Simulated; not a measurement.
# TaSi2N4 bilayer (AB) in a perpendicular field, part 2 of 4

Wanted: the out-of-plane response of the TaSi2N4 bilayer (AB). A positive field points along +c.

Plane-wave DFT, PBE-D3(BJ), built-in PAW (the session's first sound run).

So far. Step 2 (Relaxing the slab): The lattice constant a goes from 2.920 to 2.951 Å.

**3. Atoms held, field 0**

A sawtooth potential applies the field, turning back in the middle of the vacuum. With the dipole correction the typed value is the field outside the slab. The induced dipole is small, so the SCF threshold is tight.

The cell differs from the one that the last finished run ended in (c 66.755 → 34.911 Å).

Input file input.yaml:

```yaml
crystal:
  lattice:
    - [2.9505042687, 0.0, 0.0]
    - [-1.4752521343, 2.5552116506, 0.0]
    - [0.0, 0.0, 34.9112119457]
  atoms:
    - { symbol: "N", position: [0.0, 0.0, 0.2577968366], spin: 0.01 }
    - { symbol: Si, position: [0.3333333333, 0.6666666667, 0.272233748] }
    - { symbol: "N", position: [0.3333333333, 0.6666666667, 0.3223381985], spin: 0.01 }
    - { symbol: Ta, position: [0.0, 0.0, 0.3583605807], spin: 0.24 }
    - { symbol: "N", position: [0.3333333333, 0.6666666667, 0.3943198145], spin: 0.01 }
    - { symbol: Si, position: [0.3333333333, 0.6666666667, 0.4444520433] }
    - { symbol: "N", position: [0.0, 0.0, 0.4585893573], spin: 0.01 }
    - { symbol: "N", position: [0.3333333333, 0.6666666667, 0.5411744796], spin: -0.01 }
    - { symbol: Si, position: [0.6666666667, 0.3333333333, 0.5556016705] }
    - { symbol: "N", position: [0.6666666667, 0.3333333333, 0.6056198693], spin: -0.01 }
    - { symbol: Ta, position: [0.3333333333, 0.6666666667, 0.6416453101], spin: -0.23 }
    - { symbol: "N", position: [0.6666666667, 0.3333333333, 0.6776527649], spin: -0.01 }
    - { symbol: Si, position: [0.6666666667, 0.3333333333, 0.7277630499] }
    - { symbol: "N", position: [0.3333333333, 0.6666666667, 0.7422031634], spin: -0.01 }
magnetization:
  spin_polarized: true
kpoints:
  mp_grid: { grid: [18, 18, 1] }
  band_path:
    path: [[0, 0, 0], [0.5, 0, 0], [0.33333333, 0.33333333, 0], [0, 0, 0]]
    npoints: 16
hamiltonian:
  xc: pbe
  dispersion: d3bj
scf:
  occupations: { method: fermi_dirac, width: 0.05 }
  convergence: { dr2_threshold: 1.0e-10 }
efield:
  axis: 3
  dipole_correction: true
  ramp_position: 0.97
  ramp_width: 0.06
  amplitude: 0
output:
  dos: { projected: true, e_range: [-6, 5] }
  bader: true
  write_potential: true
  write_density: true
  volumetric_format: npy
  elf: true
```

The run is started by

```sh
> dft run input.yaml --threads 4 --pin off --max-ram 12288MiB --backend cpu --events-out ev --progress --plain --runs-dir out
```

Numbers of over 12 decimals in the logs are rounded to 6 here.

What it wrote:

```text
[...]
Crystal: 14 atoms, lattice volume = 263.201 Å³
Basis set: ecut = 420 eV, 5061 PW (Γ)
Bands: 56, of which v1, the nominal top of the filled ones, is band 41 counted from 1 (40 counted from 0)
Symmetry: 6 space group operations
k-points: 37 of 324 (time reversal used)
[...]
Starting moments: Σ|m| = 0.55 μB on 10 of 14 sites
[...]
SCF iter   1: F=—  HF=-25441.838502 eV  |F-HF|=—  |Δ(HF+E_count)|=         —  Δρ=4.42e-2 (↑4.42e-2 ↓4.41e-2)  dr2=2.76e1  dr2_m=1.17e-2  M=0.010 μB ∫|m|=0.137 μB  β_m=0.52  ethr=3.10e-3  p=0.000 e·Å  D=3.10e-9 V/Å  ΔV_dip=-0.00 eV  dr2_dipole=4.92e-4  V_vac-E_F(+/−)=6.46/6.46 eV  ⟨swp⟩=8.6  Hψ=22169  notcnv=0  defer=43
[...]
efield: sawtooth ramp at fractional position 0.9700 (set: `efield.ramp_position`, or a place that a band, a saddle search or an elastic batch's reference lends), width 0.0600; the density the first Hamiltonian is built on has a dipole p = 0.000 e·Å; the dipole correction subtracts the counter field D = 3.10e-9 V/Å, which shifts the + side's vacuum level by -0.00 eV against the − side's; the planar-averaged density in the ramp window peaks in size at 4.8e-6 e/Å³
[...]
SCF iter   2: F=—  HF=-25473.522255 eV  |F-HF|=—  |Δ(HF+E_count)|=    3.17e1  Δρ=2.05e-2 (↑2.05e-2 ↓2.05e-2)  dr2=5.35e0  dr2_m=3.44e-3  M=0.009 μB ∫|m|=0.100 μB  β_m=0.40  ethr=3.10e-3  p=0.001 e·Å  D=4.99e-4 V/Å  ΔV_dip=-0.02 eV  dr2_dipole=8.37e-4  V_vac-E_F(+/−)=5.69/5.71 eV  ⟨swp⟩=3.7  Hψ=10084  notcnv=0  defer=628
density mixer auto → msr1: a metal under ldos (density of states about μ 0.74 of a free-electron gas's, 24 screened modes)
SCF iter   3: F=—  HF=-25494.427443 eV  |F-HF|=—  |Δ(HF+E_count)|=    2.09e1  Δρ=1.19e-2 (↑1.19e-2 ↓1.19e-2)  dr2=7.36e-1  dr2_m=2.92e-4  M=0.009 μB ∫|m|=0.074 μB  β_m=0.59  ethr=3.10e-3  p=0.000 e·Å  D=1.66e-4 V/Å  ΔV_dip=-0.01 eV  dr2_dipole=6.35e-5  V_vac-E_F(+/−)=5.42/5.43 eV  ⟨swp⟩=3.1  Hψ=7926  notcnv=0  defer=628
[...]
SCF iter  30: F=-25496.948454 eV  HF=-25496.948454 eV  |F-HF|=2.18e-11  |Δ(HF+E_count)|=  1.82e-11  Δρ=1.47e-8 (↑1.47e-8 ↓1.20e-8)  dr2=5.00e-11  dr2_m=5.79e-14  M=0.032 μB ∫|m|=1.447 μB  ethr=1.00e-12  p=-0.001 e·Å  D=-3.74e-4 V/Å  ΔV_dip=0.01 eV  dr2_dipole=2.15e-11  V_vac-E_F(+/−)=5.32/5.30 eV  ⟨swp⟩=1.2  Hψ=8699  notcnv=0
SCF 1 converged in 30 iterations: F = -25496.948454 eV  dr2 = 5.00e-11
[...]
at 2 of the mixer's solves, the last at iteration 12, it left a direction of its history that read negative out of its fit and stepped the other way along it
[...]
NSCF: frozen V_eff on 49 k-points
efield: sawtooth ramp at fractional position 0.9700 (kept from the solve that this one continues, or follows in the run), width 0.0600; the density the first Hamiltonian is built on has a dipole p = -0.001 e·Å; the dipole correction subtracts the counter field D = -3.74e-4 V/Å, which shifts the + side's vacuum level by +0.01 eV against the − side's; the planar-averaged density in the ramp window peaks in size at 3.9e-6 e/Å³
SCF converged after 30 iterations
Magnetization: 0.0318 μB (41.0159 up, 40.9841 down)
Absolute magnetization: 1.4483 μB (∫|ρ↑−ρ↓|, with the PAW one-centre terms)
[...]
Per-site moments (μB) at R_I (Å): [(0.00789182, 0.732795), (0.0029259, 0.721548), (0.011800, 0.721548), (0.246073, 0.872884), (0.012389, 0.721948), (0.00293143, 0.721948), (0.0081182, 0.731582), (-0.00672339, 0.732755), (-0.00278516, 0.720306), (-0.011174, 0.720306), (-0.235712, 0.873296), (-0.011852, 0.721632), (-0.00282252, 0.721632), (-0.0077145, 0.732808)]
Free energy (F): -25496.948454 eV
[...]
Internal energy: -25496.915437 eV  (E = F + TS)
E sigma→0 (E₀):  -25496.931946 eV
Entropy (-TS):   -0.033018 eV (-2.358 meV/atom)
Fermi energy:    4.425737 eV
Dipole field:    D = -0.000369 V/Å  (p = -0.000537 e·Å, saw-weighted, corrected)
Work function:   Φ+ = 5.3172 eV   Φ− = 5.3044 eV
Levels:          The Fermi level and band energies are counted from a zero that moves with the ramp; work functions are not
[...]
--- Band table (eV; the first three rows and the last of 74) ---
  k-point 0 ↑: bands = [... 37 lower, 2.2739, 2.2739, 2.4680, 4.9585, 5.5019, 8.0442, 8.0451, 8.0451, ... 11 higher]
  k-point 1 ↑: bands = [... 37 lower, 2.2131, 2.2762, 2.5055, 4.9373, 5.4956, 7.7234, 7.9178, 8.0566, ... 11 higher]
  k-point 2 ↑: bands = [... 37 lower, 2.0453, 2.2808, 2.5164, 4.7880, 5.3801, 7.5749, 7.7938, 8.0953, ... 11 higher]
  k-point 36 ↓: bands = [... 37 lower, 2.2781, 3.0143, 3.0675, 4.5535, 5.2434, 7.5231, 8.1150, 8.4124, ... 11 higher]
--- Bader charges: 14 sites ---
  site symbol  charge [e]  shift [e]    m [muB]
     0      N     -2.2897     0.0095     0.0141
     1     Si      3.0718     0.0125     0.0041
     2      N     -1.8323     0.0022     0.0749
     3     Ta      2.1021     0.0018     0.5455
     4      N     -1.8306     0.0021     0.0756
     5     Si      3.0758     0.0127     0.0040
     6      N     -2.2946     0.0097     0.0138
     7      N     -2.2886     0.0095    -0.0122
     8     Si      3.0725     0.0125    -0.0039
     9      N     -1.8348     0.0022    -0.0715
    10     Ta      2.0980     0.0018    -0.5226
    11      N     -1.8318     0.0022    -0.0723
    12     Si      3.0716     0.0125    -0.0039
    13      N     -2.2896     0.0095    -0.0137
  estimated error of the sums over rays = 7.8e-4 e
```

It took 2 min on 4 threads of Intel Xeon Platinum 8488C (Sapphire Rapids), shared host; peak memory 1.5 GiB.

Numbers from this step:

* energy at zero smearing: -25496.9319 eV
* total moment: 0.03178 μB
* work function, upper face: 5.317 eV
* dipole along the normal: -5.37e-4 e·Å

Running mean over a fixed 2.8 Å (it still follows the layers) of the planar mean; the ramp of the sawtooth is left out. Electron's electrostatic potential energy less the Fermi level against z:

z (Å), electron's electrostatic potential energy less the Fermi level (eV) and a bar from the least value:
```
        4        5.3 ##############################
        5        5.3 ##############################
        6        5.3 ##############################
        7        4.7 #############################
        8       -1.9 ##################
        9       -7.7 ########
       10       -9.8 ####
       11       -8.5 ######
       12      -11.8 #
       13      -11.8 
       14       -8.5 ######
       15       -9.9 ####
       16       -7.8 #######
       17       -2.9 ################
       18       -3.5 ###############
       19       -8.0 #######
       20       -9.9 ####
       21       -8.7 ######
       22      -12.1 
       23      -11.5 #
       24       -8.3 ######
       25       -9.7 ####
       26       -7.5 ########
       27       -1.0 ###################
       28        4.9 #############################
       29        5.3 ##############################
       30        5.3 ##############################
       31        5.3 ##############################
```

The density of states has structure finer than the step of the table below, so its rows give means over 0.25 eV, whole bins alone (the curve runs from -6 to 1.99 eV). Peaks (eV: height): total -5.590: 14.2, -5.480: 17.4, -3.050: 11.8, -2.360: 17.1, -2.170: 16.0, -2.090: 12.9, -1.970: 10.3; up -5.590: 7.22, -5.480: 8.83, -3.050: 6.19, -2.440: 6.54, -2.360: 8.59, -2.170: 7.58, -2.090: 6.85; down -5.480: 8.59, -3.570: 5.31, -3.270: 4.86, -3.050: 5.59, -2.360: 8.56, -2.170: 8.39, -2.090: 6.02.

Table of density of states by energy, zero at the Fermi level; means over each step; values in states/eV a cell:

| energy (eV) | total | up | down |
| --- | --- | --- | --- |
| -5.75 | 7.91 | 3.98 | 3.93 |
| -5.50 | 13.2 | 6.65 | 6.59 |
| -5.25 | 7.99 | 3.99 | 4.00 |
| -5.00 | 6.22 | 3.11 | 3.11 |
| -4.75 | 6.78 | 3.39 | 3.39 |
| -4.50 | 4.97 | 2.48 | 2.49 |
| -4.25 | 4.52 | 2.27 | 2.26 |
| -4.00 | 4.49 | 2.25 | 2.24 |
| -3.75 | 5.27 | 2.65 | 2.62 |
| -3.50 | 7.57 | 3.77 | 3.79 |
| -3.25 | 7.99 | 4.00 | 3.99 |
| -3.00 | 7.84 | 3.90 | 3.94 |
| -2.75 | 8.03 | 4.07 | 3.96 |
| -2.50 | 9.26 | 4.57 | 4.68 |
| -2.25 | 12.4 | 6.25 | 6.14 |
| -2.00 | 7.87 | 4.03 | 3.84 |
| -1.75 | 2.09 | 1.04 | 1.04 |
| -1.50 | 1.58 | 0.789 | 0.788 |
| -1.25 | 0.0341 | 0.00993 | 0.0242 |
| -1.00 | 0 | 0 | 0 |
| -0.75 | 1.70 | 0.863 | 0.837 |
| -0.50 | 3.32 | 1.58 | 1.74 |
| -0.25 | 1.41 | 0.695 | 0.718 |
| 0.00 | 4.22 | 2.17 | 2.05 |
| 0.25 | 2.62 | 1.28 | 1.34 |
| 0.50 | 1.58 | 0.764 | 0.812 |
| 0.75 | 0.720 | 0.355 | 0.365 |
| 1.00 | 0.410 | 0.198 | 0.212 |
| 1.25 | 0 | 0 | 0 |

Projected DOS per atom over height of the atomic layer and energy from the Fermi level. Layers: N Si N Ta N Si N N Si N Ta N Si N from below.

Values in states/eV, 22 rows by 14 columns, each cell a mean:
```
0.00 0.00 0.00 0.00 0.00 0.00 0.00 0.00 0.00 0.00 0.00 0.00 0.00 0.00
0.00 0.00 0.00 0.00 0.00 0.00 0.00 0.00 0.00 0.00 0.00 0.00 0.00 0.00
0.00 0.01 0.01 0.10 0.01 0.01 0.01 0.00 0.01 0.01 0.09 0.01 0.01 0.00
0.01 0.01 0.03 0.30 0.03 0.01 0.01 0.01 0.01 0.03 0.30 0.03 0.01 0.01
0.02 0.02 0.07 0.81 0.08 0.02 0.02 0.02 0.02 0.07 0.79 0.07 0.02 0.02
0.03 0.02 0.12 1.36 0.13 0.02 0.04 0.04 0.02 0.13 1.41 0.13 0.02 0.04
0.02 0.01 0.08 0.72 0.08 0.01 0.02 0.02 0.01 0.08 0.77 0.08 0.01 0.02
0.03 0.02 0.09 0.86 0.09 0.02 0.04 0.03 0.01 0.08 0.79 0.08 0.01 0.03
0.00 0.00 0.00 0.00 0.00 0.00 0.00 0.00 0.00 0.00 0.00 0.00 0.00 0.00
0.15 0.00 0.13 0.01 0.14 0.00 0.16 0.14 0.00 0.12 0.01 0.13 0.00 0.15
0.32 0.01 0.40 0.07 0.46 0.01 0.51 0.47 0.01 0.44 0.07 0.42 0.01 0.35
1.18 0.04 1.37 0.35 1.25 0.03 1.23 1.16 0.03 1.27 0.35 1.37 0.04 1.19
0.92 0.04 1.16 0.49 1.22 0.04 0.60 0.62 0.04 1.25 0.49 1.17 0.04 0.91
0.71 0.05 0.96 0.53 0.87 0.04 0.57 0.58 0.04 0.86 0.53 0.99 0.05 0.73
0.60 0.06 0.93 0.61 0.94 0.05 0.62 0.65 0.05 0.92 0.61 0.89 0.06 0.58
0.40 0.06 0.81 0.50 0.90 0.07 0.53 0.55 0.07 0.90 0.50 0.80 0.06 0.39
0.42 0.07 0.47 0.32 0.47 0.06 0.36 0.38 0.06 0.48 0.31 0.47 0.07 0.43
0.55 0.11 0.33 0.34 0.33 0.10 0.52 0.53 0.10 0.33 0.34 0.33 0.11 0.55
0.67 0.20 0.51 0.45 0.50 0.19 0.66 0.66 0.19 0.50 0.45 0.51 0.21 0.67
0.81 0.25 0.39 0.36 0.38 0.23 0.75 0.76 0.23 0.38 0.36 0.39 0.26 0.83
1.19 0.44 0.98 0.70 0.99 0.46 1.25 1.24 0.45 0.98 0.69 0.99 0.43 1.17
0.59 0.29 0.82 0.57 0.81 0.27 0.57 0.56 0.27 0.80 0.56 0.83 0.29 0.59
```
Columns: height of the atomic layer (Å) from 9 to 25.9 (not evenly spaced); rows upwards: energy from the Fermi level (eV) from -5.96 to 1.96.

Projected DOS per atom, spin up over height of the atomic layer and energy from the Fermi level. Layers: N Si N Ta N Si N N Si N Ta N Si N from below.

Ten even steps from '_' (0.00 states/eV) to '@' (1.10 states/eV), each cell a mean:
```
____________________________
____________________________
____________________________
____________________::______
______..____________++______
______::____________@@______
______**____________________
______##____________________
____________________________
____________________________
..__..__..__::::__::__::__..
++__++..++__++++__**..**__++
==__++::++__::::__++::++__--
--__==::--__::::__==::==__--
::__==::==__::::__==::--__::
::__--::==__::::__--::--__..
..__::..::__....__::..::__::
::__......__::::__......__::
::__::::::__::--__::::::__--
--..........----..........--
++::==--==::++++::==--==..++
::..--::--..::::..--::--..::
```
Columns: height of the atomic layer (Å) from 9 to 25.9 (not evenly spaced); rows upwards: energy from the Fermi level (eV) from -5.96 to 1.96.

Projected DOS per atom, spin down over height of the atomic layer and energy from the Fermi level. Layers: N Si N Ta N Si N N Si N Ta N Si N from below.

Ten even steps from '0' (0.00 states/eV) to '9' (1.06 states/eV), each cell a mean:
```
00000000000000
00000000000000
00000000000000
00020000000000
00060000001000
00090000002000
00000000007000
00000000007000
00000000000000
00000000000000
10202022010101
50616055051505
40525023052504
30424022032403
20424023042402
10323022042402
20212011021201
20111022011102
30222033022203
31211133111113
52434255243425
21323122132312
```
Columns: height of the atomic layer (Å) from 9 to 25.9 (not evenly spaced); rows upwards: energy from the Fermi level (eV) from -5.96 to 1.96.

Deep bands are left out, so band numbers here count from the lowest band kept and differ from the log's. Electronic bands along the path, in eV, zero at the Fermi level; # counts the bands kept:

| point | up #21 | up #22 | up #23 | up #24 | down #21 | down #22 | down #23 | down #24 |
| --- | --- | --- | --- | --- | --- | --- | --- | --- |
| Γ | -2.15 | -1.96 | 0.53 | 1.08 | -2.16 | -1.96 | 0.55 | 1.09 |
| halfway | -2.37 | -2.08 | -0.48 | 0.20 | -2.37 | -2.07 | -0.46 | 0.21 |
| M | -1.93 | -1.87 | -0.67 | -0.01 | -1.93 | -1.88 | -0.66 | 0.01 |
| halfway | -1.82 | -1.72 | -0.34 | 0.33 | -1.83 | -1.71 | -0.32 | 0.34 |
| K | -1.40 | -1.37 | 0.10 | 0.81 | -1.41 | -1.36 | 0.13 | 0.82 |
| halfway | -2.38 | -2.08 | -0.59 | 0.10 | -2.39 | -2.07 | -0.57 | 0.10 |
| Γ | -2.15 | -1.96 | 0.53 | 1.08 | -2.16 | -1.96 | 0.55 | 1.09 |

Spin density in the ca plane at fractional y = 0.667, with atoms of Si and N and Ta within 0.2 Å of it.

Values in units of 1e-2 e/Å³, 5 rows by 16 columns, each cell a mean:
```
0.0 0.0 0.0 0.0 0.0 0.0 0.0 0.1 0.0 0.2 1.3 7.8 1.0 0.2 0.0 0.1
0.0 0.0 0.0 0.0 0.0 0.0 0.0 0.0 0.0 0.3 0.9 5.5 0.7 0.2 0.0 0.0
0.0 0.0 0.0 0.0 0.0 0.0 0.0 0.0 0.1 0.8 0.4 0.8 0.5 0.7 0.1 0.0
0.0 0.0 0.0 0.0 0.0 0.0 0.0 0.0 0.1 1.0 0.3 0.1 0.6 0.9 0.1 0.0
0.0 0.0 0.0 0.0 0.0 0.0 0.0 0.0 0.1 0.4 0.7 3.6 0.5 0.3 0.1 0.0
```
Columns run along c (16.0 Å, from fractional 0.04 to 0.49 of the cell), rows up along a (3.0 Å). Atoms in or near the plane, at fractional coordinates: Si at (0.27, 0.33), N at (0.32, 0.33), N at (0.39, 0.33), Si at (0.44, 0.33).

Electrostatic potential energy in the ca plane at fractional y = 0.667, with atoms of Si and N and Ta within 0.2 Å of it. With pseudopotentials it is smooth inside the atoms' cores, unlike the true potential.

Ten even steps from '0' (-58 eV) to '9' (10 eV), each cell a mean:
```
99999999999999888999987656899999889999999877
99999999999999888999987656899999889999999877
99999999999999877899988767889988778999999888
99999999999998633587558888756874347899998557
99999999999997300364016888401651004899995015
99999999999997300364006888301551004899994005
99999999999998522587458888745874236899997447
99999999999999877899988777889987778999999888
```
Columns run along c (16.0 Å, from fractional 0.11 to 0.57 of the cell; values clipped at the 3rd and 97th percentile), rows up along a (3.0 Å). Atoms in or near the plane, at fractional coordinates: Si at (0.27, 0.33), N at (0.32, 0.33), N at (0.39, 0.33), Si at (0.44, 0.33), N at (0.54, 0.33).

ELF in the ca plane at fractional y = 0.667, with atoms of Si and N and Ta within 0.2 Å of it. It is the smooth field of the valence electrons, not physical close to the nuclei.

Ten even steps from '0' (0.00) to '9' (0.87), each cell a mean:
```
21125777520013443246874224787533443210000000
21025777520013442346874224787532343210000000
75335887410257885224642332465325787642000000
88742465200589897312225776222126989985310000
38962222101897378300138447410037836997520000
28962212101897268300138337410037726997520000
88842454200699897311226776221127988986310000
76335886410268886224542442354225888752100000
```
Columns run along c (16.0 Å, from fractional 0.39 to 0.85 of the cell), rows up along a (3.0 Å). Atoms in or near the plane, at fractional coordinates: Si at (0.44, 0.33), N at (0.54, 0.33), Ta at (0.64, 0.33), N at (0.74, 0.33).

The work function of the upper face is 5.32 eV.

**4. Single point, field 0.1 V/Å**

Edit input.yaml of step 3 so:

```diff
@@ -36,8 +36,6 @@
   dipole_correction: true
-  ramp_position: 0.97
-  ramp_width: 0.06
-  amplitude: 0
+  ramp_position: 0.9545
+  ramp_width: 0.0911
+  amplitude: 0.1
 output:
-  dos: { projected: true, e_range: [-6, 5] }
-  bader: true
   write_potential: true
@@ -45,2 +43 @@
   volumetric_format: npy
-  elf: true
```

What it wrote:

```text
[...]
Crystal: 14 atoms, lattice volume = 263.201 Å³
Basis set: ecut = 420 eV, 5061 PW (Γ)
Bands: 56, of which v1, the nominal top of the filled ones, is band 41 counted from 1 (40 counted from 0)
Symmetry: 6 space group operations
k-points: 37 of 324 (time reversal used)
[...]
Starting moments: Σ|m| = 0.55 μB on 10 of 14 sites
[...]
k-point 1 ↑: bands = [... 37 lower, 2.2139, 2.2754, 2.5062, 4.9387, 5.5009, 7.7102, 7.9304, 8.0585, ... 11 higher]
  k-point 2 ↑: bands = [... 37 lower, 2.0463, 2.2800, 2.5172, 4.7910, 5.3839, 7.5647, 7.8055, 8.0975, ... 11 higher]
  k-point 36 ↓: bands = [... 37 lower, 2.2595, 3.0283, 3.0544, 4.5472, 5.2411, 7.5161, 8.1141, 8.4211, ... 11 higher]
[key lines of the parts left out:]
SCF converged after 27 iterations
Magnetization: 0.0151 μB (41.0075 up, 40.9925 down)
Free energy (F): -25496.952128 eV
Fermi energy:    4.425659 eV
Dipole field:    D = 0.050890 V/Å  (p = 0.074021 e·Å, saw-weighted, corrected)
```

The job ended after 82 s (4 threads; peak memory 1.5 GiB; 5.4 min of CPU time).

The dipole is 0.0740 e·Å.

**5. Atoms held, field -0.1 V/Å**

Edit input.yaml of step 4 so:

```diff
@@ -38,3 +38,3 @@
   ramp_width: 0.0911
-  amplitude: 0.1
+  amplitude: -0.1
 output:
```

What it wrote:

```text
[...]
Crystal: 14 atoms, lattice volume = 263.201 Å³
Basis set: ecut = 420 eV, 5061 PW (Γ)
Bands: 56, of which v1, the nominal top of the filled ones, is band 41 counted from 1 (40 counted from 0)
Symmetry: 6 space group operations
k-points: 37 of 324 (time reversal used)
[...]
Starting moments: Σ|m| = 0.55 μB on 10 of 14 sites
[...]
k-point 1 ↑: bands = [... 37 lower, 2.2119, 2.2765, 2.5053, 4.9356, 5.4898, 7.7329, 7.8972, 8.0545, ... 11 higher]
  k-point 2 ↑: bands = [... 37 lower, 2.0440, 2.2810, 2.5159, 4.7849, 5.3759, 7.5827, 7.7789, 8.0928, ... 11 higher]
  k-point 36 ↓: bands = [... 37 lower, 2.2958, 3.0007, 3.0812, 4.5595, 5.2453, 7.5298, 8.1154, 8.4031, ... 11 higher]
[key lines of the parts left out:]
SCF converged after 32 iterations
Magnetization: 0.0484 μB (41.0242 up, 40.9758 down)
Free energy (F): -25496.952237 eV
Fermi energy:    4.425392 eV
Dipole field:    D = -0.051639 V/Å  (p = -0.075112 e·Å, saw-weighted, corrected)
```

Run time: 84 s. Hardware: 4 threads; peak memory 1.5 GiB; 5.5 min of CPU time.

The dipole is -0.0751 e·Å.

(Part 2 of 4 ends here.)

[Logs are printed without paths, hosts, clocks, repeated set-up lines and the standing remarks that a program may print on its own settings, such as how far it seeks lower states.]

[Hosts, paths, dates, database ids (printed as entryN), source tags and the programs' standing remarks are cut or masked in the printed files.]

[Maps of the electrostatic potential energy from the program leave out the sawtooth potential of an applied field or a dipole correction, so their vacuum need not be flat; planar profiles and work functions include it.]

[The density of states shown here was stored with 400 of the rows of the run's finer table, so its peaks can read low, often by over a quarter, or be missed, and its means over a window can be off by a tenth or more.]
